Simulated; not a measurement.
# Na on Ru(0001): change of the work function, part 5 of 6

How does Na on the hcp site change the work function of Ru(0001) as the layer fills?

Plane-wave DFT, PBE, built-in PAW (the session's first sound run).

So far, work function, upper face (eV): step 2 (the clean slab) 5.03; step 4 (adsorbate added, k-mesh 7×7×1, coverage 0.25 ML) 1.77; step 6 (the slab at 0.25 ML, atoms frozen) 1.78; step 7 (the substrate of the 0.25 ML cell alone) 5.05; step 8 (the adsorbate layer of the 0.25 ML cell alone) 2.86.

**10. The same run with other settings**

This step: plane-wave DFT, PBE, built-in PAW, but for the change named below.

System of this step: Na/Ru(0001). The cell holds 17 atoms: 16 Ru and 1 Na. Its edges and angles: a = 5.400 Å, b = 5.400 Å, c = 27.259 Å, α = 90.0°, β = 90.0°, γ = 60.0°. Vacuum lies along c.

A run with a changed input: it repeats the earlier run at 0.25 ML with crystal.symmetry to detect: false and hamiltonian.xc from pbe to lda; its output block differs too.

Input file input.yaml:

```yaml
crystal:
  lattice:
    - [5.4, 0.0, 0.0]
    - [2.7, 4.6765371804, 0.0]
    - [0.0, 0.0, 27.2585486559]
  atoms:
    - { symbol: Ru, position: [0.3333333333, 0.3333333333, 0.3301716505] }
    - { symbol: Ru, position: [0.0, 0.0, 0.4086204347] }
    - { symbol: Ru, position: [0.3333333333, 0.3333333333, 0.4878333117] }
    - { symbol: Ru, position: [0.0, 0.0, 0.5641239072] }
    - { symbol: Ru, position: [0.3333333333, 0.8333333333, 0.3301716505] }
    - { symbol: Ru, position: [0.0, 0.5, 0.4086204347] }
    - { symbol: Ru, position: [0.3333333333, 0.8333333333, 0.4878333117] }
    - { symbol: Ru, position: [0.0, 0.5, 0.5641239072] }
    - { symbol: Ru, position: [0.8333333333, 0.3333333333, 0.3301716505] }
    - { symbol: Ru, position: [0.5, 0.0, 0.4086204347] }
    - { symbol: Ru, position: [0.8333333333, 0.3333333333, 0.4878333117] }
    - { symbol: Ru, position: [0.5, 0.0, 0.5641239072] }
    - { symbol: Ru, position: [0.8333333333, 0.8333333333, 0.3301716505] }
    - { symbol: Ru, position: [0.5, 0.5, 0.4086204347] }
    - { symbol: Ru, position: [0.8333333333, 0.8333333333, 0.4878333117] }
    - { symbol: Ru, position: [0.5, 0.5, 0.5641239072] }
    - { symbol: Na, position: [0.3333333333, 0.3333333333, 0.6698283495] }
  symmetry: { detect: false }
kpoints:
  mp_grid: { grid: [7, 7, 1] }
hamiltonian:
  xc: lda
scf:
  occupations: { method: fermi_dirac, width: 0.1 }
  convergence: { dr2_threshold: 1.0e-08 }
efield:
  axis: 3
  dipole_correction: true
  ramp_position: 0.97
  ramp_width: 0.06
relax:
  f_tol: 0.02
  max_steps: 60
  constraints: [{ sites: [0, 1, 4, 5, 8, 9, 12, 13] }]
output:
  bader: true
  dos: { projected: true, e_range: [-8, 4] }
  write_potential: true
  write_density: true
  volumetric_format: npy
```

Started as:

```
$ dft run input.yaml --threads 8 --pin off --max-ram 12288MiB --backend cpu --events-out ev --progress --plain --runs-dir out
```

Numbers of over 12 decimals in the logs are rounded to 6 here.

The log of the run:

```text
the start keeps a symmetry that the run doesn't impose, so 9 atoms are moved at random by 1.00e-2 Å, to let the relaxation leave a saddle point. relax.escape_saddle: false keeps them in place
[...]
Crystal: 17 atoms, lattice volume = 688.368 Å³
Basis set: ecut = 420 eV, 13357 PW (Γ)
Bands: 159, of which v1, the nominal top of the filled ones, is band 133 counted from 1 (132 counted from 0)
Symmetry: 1 space group operations
k-points: 25 of 49 (time reversal used)
[...]
SCF iter   1: F=—  HF=-93589.898488 eV  |F-HF|=—  |Δ(HF+E_count)|=         —  Δρ=8.21e-3  dr2=8.30e-1  ethr=1.77e-3  p=0.413 e·Å  D=1.09e-1 V/Å  ΔV_dip=-2.96 eV  dr2_dipole=2.47e-2  V_vac-E_F(+/−)=2.04/5.00 eV  ⟨swp⟩=7.7  Hψ=17054  notcnv=0
[...]
SCF iter  11: F=-93589.825525 eV  HF=-93589.825525 eV  |F-HF|=4.70e-9  |Δ(HF+E_count)|=   4.21e-9  Δρ=6.94e-7  dr2=6.06e-9  ethr=3.77e-12  p=0.495 e·Å  D=1.30e-1 V/Å  ΔV_dip=-3.54 eV  dr2_dipole=1.78e-11  V_vac-E_F(+/−)=1.88/5.42 eV  ⟨swp⟩=10.5  Hψ=28352  notcnv=0
SCF 1 converged in 11 iterations: F = -93589.825525 eV  dr2 = 6.06e-9
[...]
relax step   1: F+E_penalty+E_count = -93589.82552514 eV  Δ(F+E_penalty+E_count) = +0.000e0 eV  max|allowed force component| = 8.537e-1 eV/Å  Δτ_max = 0.0000 Å  (11 SCF iters, accepted)
[...]
SCF iter  10: F=-93590.068440 eV  HF=-93590.068440 eV  |F-HF|=1.28e-9  |Δ(HF+E_count)|=   3.42e-8  Δρ=6.08e-7  dr2=3.70e-9  ethr=3.77e-12  p=0.496 e·Å  D=1.30e-1 V/Å  ΔV_dip=-3.56 eV  dr2_dipole=1.56e-11  V_vac-E_F(+/−)=1.87/5.43 eV  ⟨swp⟩=11.2  Hψ=29473  notcnv=0
SCF 2 converged in 10 iterations: F = -93590.068440 eV  dr2 = 3.70e-9
relax step   2: F+E_penalty+E_count = -93590.06843958 eV  Δ(F+E_penalty+E_count) = -2.429e-1 eV  max|allowed force component| = 7.384e-1 eV/Å  Δτ_max = 0.1973 Å  (10 SCF iters, accepted)
SCF iter   1: F=—  HF=-93590.186094 eV  |F-HF|=—  |Δ(HF+E_count)|=         —  Δρ=1.88e-3  dr2=2.24e-1  ethr=3.02e-3  p=0.496 e·Å  D=1.30e-1 V/Å  ΔV_dip=-3.56 eV  dr2_dipole=5.67e-2  V_vac-E_F(+/−)=1.89/5.44 eV  ⟨swp⟩=4.0  Hψ=6938  notcnv=0
[...]
SCF iter   9: F=-93590.183118 eV  HF=-93590.183118 eV  |F-HF|=2.42e-9  |Δ(HF+E_count)|=   1.09e-8  Δρ=3.86e-7  dr2=3.66e-9  ethr=3.77e-12  p=0.491 e·Å  D=1.29e-1 V/Å  ΔV_dip=-3.52 eV  dr2_dipole=9.36e-10  V_vac-E_F(+/−)=1.92/5.43 eV  ⟨swp⟩=10.8  Hψ=28111  notcnv=0
SCF 3 converged in 9 iterations: F = -93590.183118 eV  dr2 = 3.66e-9
relax step   3: F+E_penalty+E_count = -93590.18311813 eV  Δ(F+E_penalty+E_count) = -1.147e-1 eV  max|allowed force component| = 3.831e-1 eV/Å  Δτ_max = 0.1953 Å  (9 SCF iters, accepted)
[...]
relax step   4: F+E_penalty+E_count = -93590.20678619 eV  Δ(F+E_penalty+E_count) = -2.367e-2 eV  max|allowed force component| = 2.054e-1 eV/Å  Δτ_max = 0.0782 Å  (8 SCF iters, accepted)
[...]
relax step   5: F+E_penalty+E_count = -93590.21436154 eV  Δ(F+E_penalty+E_count) = -7.575e-3 eV  max|allowed force component| = 3.007e-2 eV/Å  Δτ_max = 0.0638 Å  (8 SCF iters, accepted)
SCF iter   1: F=—  HF=-93590.213120 eV  |F-HF|=—  |Δ(HF+E_count)|=         —  Δρ=1.41e-4  dr2=1.07e-3  ethr=2.48e-6  p=0.476 e·Å  D=1.25e-1 V/Å  ΔV_dip=-3.41 eV  dr2_dipole=3.28e-4  V_vac-E_F(+/−)=2.03/5.44 eV  ⟨swp⟩=2.0  Hψ=6211  notcnv=0
[...]
SCF iter   7: F=-93590.214505 eV  HF=-93590.214505 eV  |F-HF|=8.59e-10  |Δ(HF+E_count)|=   1.35e-9  Δρ=3.03e-7  dr2=1.19e-9  ethr=3.77e-12  p=0.475 e·Å  D=1.25e-1 V/Å  ΔV_dip=-3.40 eV  dr2_dipole=1.13e-12  V_vac-E_F(+/−)=2.03/5.44 eV  ⟨swp⟩=10.9  Hψ=28713  notcnv=0
SCF 6 converged in 7 iterations: F = -93590.214505 eV  dr2 = 1.19e-9
relax step   6: F+E_penalty+E_count = -93590.21450477 eV  Δ(F+E_penalty+E_count) = -1.432e-4 eV  max|allowed force component| = 6.886e-3 eV/Å  Δτ_max = 0.0096 Å  (7 SCF iters, accepted)
[...]
WARN: the relaxation ended near the 6 symmetry operations of its rattled start. A stable structure does so, and so can a saddle point along a move or strain that wasn't checked. `relax.random_displacement` or `relax.escape_saddle: true` tries the moves, and a distorted `crystal.lattice` a strain
SCF converged after 7 iterations
Free energy (F): -93590.214505 eV
[...]
Internal energy: -93589.597301 eV  (E = F + TS)
E sigma→0 (E₀):  -93589.905903 eV
Entropy (-TS):   -0.617204 eV (-36.306 meV/atom)
Fermi energy:    5.087208 eV
Dipole field:    D = 0.124845 V/Å  (p = 0.474932 e·Å, saw-weighted, corrected)
Work function:   Φ+ = 2.0348 eV   Φ− = 5.4379 eV
[...]
--- Forces (eV/Å), atoms counted from 1 ---
  atom   1  Ru    -0.00003624     0.00007936     1.06471829
  atom   2  Ru    -0.00004227     0.00001039    -1.05284786
  atom   3  Ru    -0.00023327     0.00032794    -0.00059668
  atom   4  Ru     0.00006106    -0.00029893     0.00688586
  atom   5  Ru    -0.00607328     0.00351161     1.03016065
  atom   6  Ru     0.01629758    -0.00919894    -1.03328587
  atom   7  Ru     0.00101812    -0.00042472     0.00071385
  atom   8  Ru     0.00111093    -0.00013754    -0.00397025
  atom   9  Ru     0.00000880    -0.00707903     1.03001172
  atom  10  Ru    -0.00007209     0.01868419    -1.03320583
  atom  11  Ru    -0.00000567    -0.00006940    -0.00123135
  atom  12  Ru    -0.00033982     0.00089683     0.00006928
  atom  13  Ru     0.00609896     0.00353157     1.03009134
  atom  14  Ru    -0.01633021    -0.00911314    -1.03326418
  atom  15  Ru    -0.00065642    -0.00003087    -0.00006910
  atom  16  Ru    -0.00125926     0.00047670    -0.00202470
  atom  17  Na     0.00046959    -0.00115918    -0.00081884
  max |Σ_I F_I| component: 1.34e-3 eV/Å
--- Band table (eV; the first three rows and the last of 25) ---
  k-point 0: bands = [... 129 lower, 5.2770, 5.7630, 6.0925, 6.0929, 6.1322, 6.1323, 6.1698, 6.3426, ... 22 higher]
  k-point 1: bands = [... 129 lower, 5.2335, 5.4017, 5.8245, 5.8297, 5.9469, 6.0051, 6.0244, 6.0548, ... 22 higher]
  k-point 2: bands = [... 129 lower, 4.9028, 4.9247, 5.1018, 5.1429, 5.5682, 5.5740, 5.6052, 5.6164, ... 22 higher]
  k-point 24: bands = [... 129 lower, 4.5671, 4.6460, 4.6880, 4.7595, 4.7964, 4.8073, 5.1264, 5.2493, ... 22 higher]
--- Relaxed structure (6 steps of the walk, 6 accepted, 0 SCFs on fresh bases) ---
  F+E_penalty+E_count = -93590.21450477 eV   max|allowed force component| = 6.886e-3 eV/Å
  atoms:
    - { symbol: Ru, position: [0.3333333333, 0.333333, 0.3301716505] }
    - { symbol: Ru, position: [0.0, 0.0, 0.4086204347] }
    - { symbol: Ru, position: [0.333332, 0.333334, 0.485705] }
    - { symbol: Ru, position: [-4.474354016243779e-6, 8.617220090110744e-6, 0.560487] }
    - { symbol: Ru, position: [0.333333, 0.8333333333, 0.3301716505] }
    - { symbol: Ru, position: [0.0, 0.5, 0.4086204347] }
    - { symbol: Ru, position: [0.332370, 0.833820, 0.485260] }
    - { symbol: Ru, position: [-0.00508846, 0.502526, 0.559745] }
    - { symbol: Ru, position: [0.833333, 0.333333, 0.3301716505] }
    - { symbol: Ru, position: [0.5, 0.0, 0.4086204347] }
    - { symbol: Ru, position: [0.833807, 0.332381, 0.485259] }
    - { symbol: Ru, position: [0.502503, -0.00498232, 0.559752] }
    - { symbol: Ru, position: [0.833333, 0.8333333333, 0.3301716505] }
    - { symbol: Ru, position: [0.500000, 0.5, 0.4086204347] }
    - { symbol: Ru, position: [0.833806, 0.833819, 0.485260] }
    - { symbol: Ru, position: [0.502561, 0.502485, 0.559746] }
    - { symbol: Na, position: [0.332331, 0.334541, 0.650024] }
--- Bader charges: 17 sites ---
  site symbol  charge [e]  shift [e]
     0     Ru     -0.0534     0.0000
     1     Ru      0.0468     0.0000
     2     Ru      0.0519     0.0000
     3     Ru     -0.1612     0.0000
     4     Ru     -0.0532     0.0000
     5     Ru      0.0466     0.0000
     6     Ru      0.0560     0.0000
     7     Ru     -0.2419     0.0000
     8     Ru     -0.0532     0.0000
     9     Ru      0.0466     0.0000
    10     Ru      0.0560     0.0000
    11     Ru     -0.2413     0.0000
    12     Ru     -0.0532     0.0000
    13     Ru      0.0466     0.0000
    14     Ru      0.0560     0.0000
    15     Ru     -0.2417     0.0000
    16     Na      0.6928     0.0000
  estimated error of the sums over rays = 5.6e-4 e
```

The job ended after 2.2 min (8 threads of Intel Xeon 6975P-C (Granite Rapids), shared host; peak memory 5.5 GiB).

The steps of the relaxation:

```
step  energy less that of the first step (eV)  largest force component (eV/Å)
   1                                   0.0000                          0.8537
   2                                  -0.2429                          0.7384
   3                                  -0.3576                          0.3831
   4                                  -0.3813                          0.2054
   5                                  -0.3888                          0.0301
   6                                  -0.3890                          0.0069
```

The atoms that moved most (Å):

```
atom      dx      dy      dz  length
Na17  -0.002   0.006  -0.540   0.540
 Ru8  -0.021   0.012  -0.119   0.122
Ru16   0.021   0.012  -0.119   0.122
Ru12   0.000  -0.023  -0.119   0.121
 Ru4   0.000   0.000  -0.099   0.099
Ru11   0.000  -0.004  -0.070   0.070
Ru15   0.004   0.002  -0.070   0.070
 Ru7  -0.004   0.002  -0.070   0.070
```

The relaxed structure:

```cif
data_structure
_symmetry_space_group_name_H-M 'P 1'
_symmetry_Int_Tables_number 1
_cell_length_a 5.4000
_cell_length_b 5.4000
_cell_length_c 27.2585
_cell_angle_alpha 90.000
_cell_angle_beta 90.000
_cell_angle_gamma 60.000
_cell_volume 688.37
loop_
_atom_site_label
_atom_site_type_symbol
_atom_site_fract_x
_atom_site_fract_y
_atom_site_fract_z
_atom_site_occupancy
Ru1 Ru 0.33333 0.33333 0.33017 1
Ru2 Ru 0.00000 0.00000 0.40862 1
Ru3 Ru 0.33333 0.33333 0.48571 1
Ru4 Ru 0.00000 0.00001 0.56049 1
Ru5 Ru 0.33333 0.83333 0.33017 1
Ru6 Ru 0.00000 0.50000 0.40862 1
Ru7 Ru 0.33237 0.83382 0.48526 1
Ru8 Ru 0.99491 0.50253 0.55975 1
Ru9 Ru 0.83333 0.33333 0.33017 1
Ru10 Ru 0.50000 0.00000 0.40862 1
Ru11 Ru 0.83381 0.33238 0.48526 1
Ru12 Ru 0.50250 0.99502 0.55975 1
Ru13 Ru 0.83333 0.83333 0.33017 1
Ru14 Ru 0.50000 0.50000 0.40862 1
Ru15 Ru 0.83381 0.83382 0.48526 1
Ru16 Ru 0.50256 0.50248 0.55975 1
Na17 Na 0.33233 0.33454 0.65002 1
```

This step gave:

```
energy at zero smearing        : -93589.9059 eV
work function, upper face      : 2.035 eV
work function, lower face      : 5.438 eV
dipole along the normal        : 0.4749 e·Å
step between the vacuum levels : -3.403 eV
```

The density of states has structure finer than the step of the table below, so its rows give means over 0.5 eV, whole bins alone (the curve runs from -8 to 1.98 eV). Peaks (eV: height): -4.21: 52.9, -3.55: 60.1, -3.22: 53.5, -2.08: 47.9, -0.45: 45.9, 1.08: 45.5, 1.50: 43.1.

Table of density of states by energy, zero at the Fermi level; means over each step:

```
energy (eV)  density of states (states/eV a cell)
       -7.5                                 0.639
       -7.0                                 0.955
       -6.5                                  2.00
       -6.0                                  14.4
       -5.5                                  20.8
       -5.0                                  14.9
       -4.5                                  22.9
       -4.0                                  19.6
       -3.5                                  16.9
       -3.0                                  24.9
       -2.5                                  21.9
       -2.0                                  32.4
       -1.5                                  24.2
       -1.0                                  15.7
       -0.5                                  20.4
        0.0                                  17.9
        0.5                                  18.8
        1.0                                  24.0
        1.5                                  27.2
```

Projected DOS per atom over height of the atomic layer and energy from the Fermi level. Layers: Ru4 Ru4 Ru4 Ru4 Na from below.

Values in states/eV, 22 rows by 5 columns, each cell a mean:
```
0.86 1.08 1.17 1.01 0.52
1.35 1.83 1.87 1.32 0.71
1.50 1.30 1.24 1.38 0.56
1.36 1.02 0.92 1.29 0.24
1.52 0.83 0.81 1.26 0.11
1.63 0.85 0.79 1.30 0.25
1.32 0.74 0.67 1.07 0.30
1.69 1.32 1.12 1.57 0.16
2.43 1.55 1.48 2.42 0.24
1.63 1.06 1.14 1.92 0.07
1.58 1.67 1.63 1.76 0.08
0.89 1.01 1.08 0.92 0.03
1.20 1.08 1.01 1.04 0.02
1.17 1.58 1.31 1.14 0.01
1.41 1.35 1.16 1.33 0.01
0.73 1.09 1.17 0.90 0.01
0.54 1.77 2.05 0.88 0.01
0.27 1.30 1.68 0.57 0.01
0.05 0.26 0.35 0.08 0.00
0.02 0.09 0.11 0.03 0.00
0.02 0.08 0.09 0.03 0.00
0.00 0.02 0.02 0.01 0.00
```
Columns: height of the atomic layer (Å) from 9 to 17.7 (not evenly spaced); rows upwards: energy from the Fermi level (eV) from -7.96 to 1.95.

```
                      quantity  this run  earlier run  difference
work function, upper face (eV)     2.035        1.774        0.26
work function, lower face (eV)     5.438        5.061        0.38
 dipole along the normal (e·Å)    0.4749       0.4587       0.016
```

What moves beyond 0.01 in its unit (for the dipole 0.5 % and 5e-5 e·Å): work function, lower face (+0.377 eV), work function, upper face (+0.26 eV) and dipole along the normal (+0.0163 e·Å).

[end of part 5 of 6]

[Logs are printed without paths, hosts, clocks, repeated set-up lines and the standing remarks that a program may print on its own settings, such as how far it seeks lower states.]

[Hosts, paths, dates, database ids (printed as entryN), source tags and the programs' standing remarks are cut or masked in the printed files.]

[Maps of the electrostatic potential energy from the program leave out the sawtooth potential of an applied field or a dipole correction, so their vacuum need not be flat; planar profiles and work functions include it.]

[The density of states shown here was stored with 400 of the rows of the run's finer table, so its peaks can read low, often by over a quarter, or be missed, and its means over a window can be off by a tenth or more.]
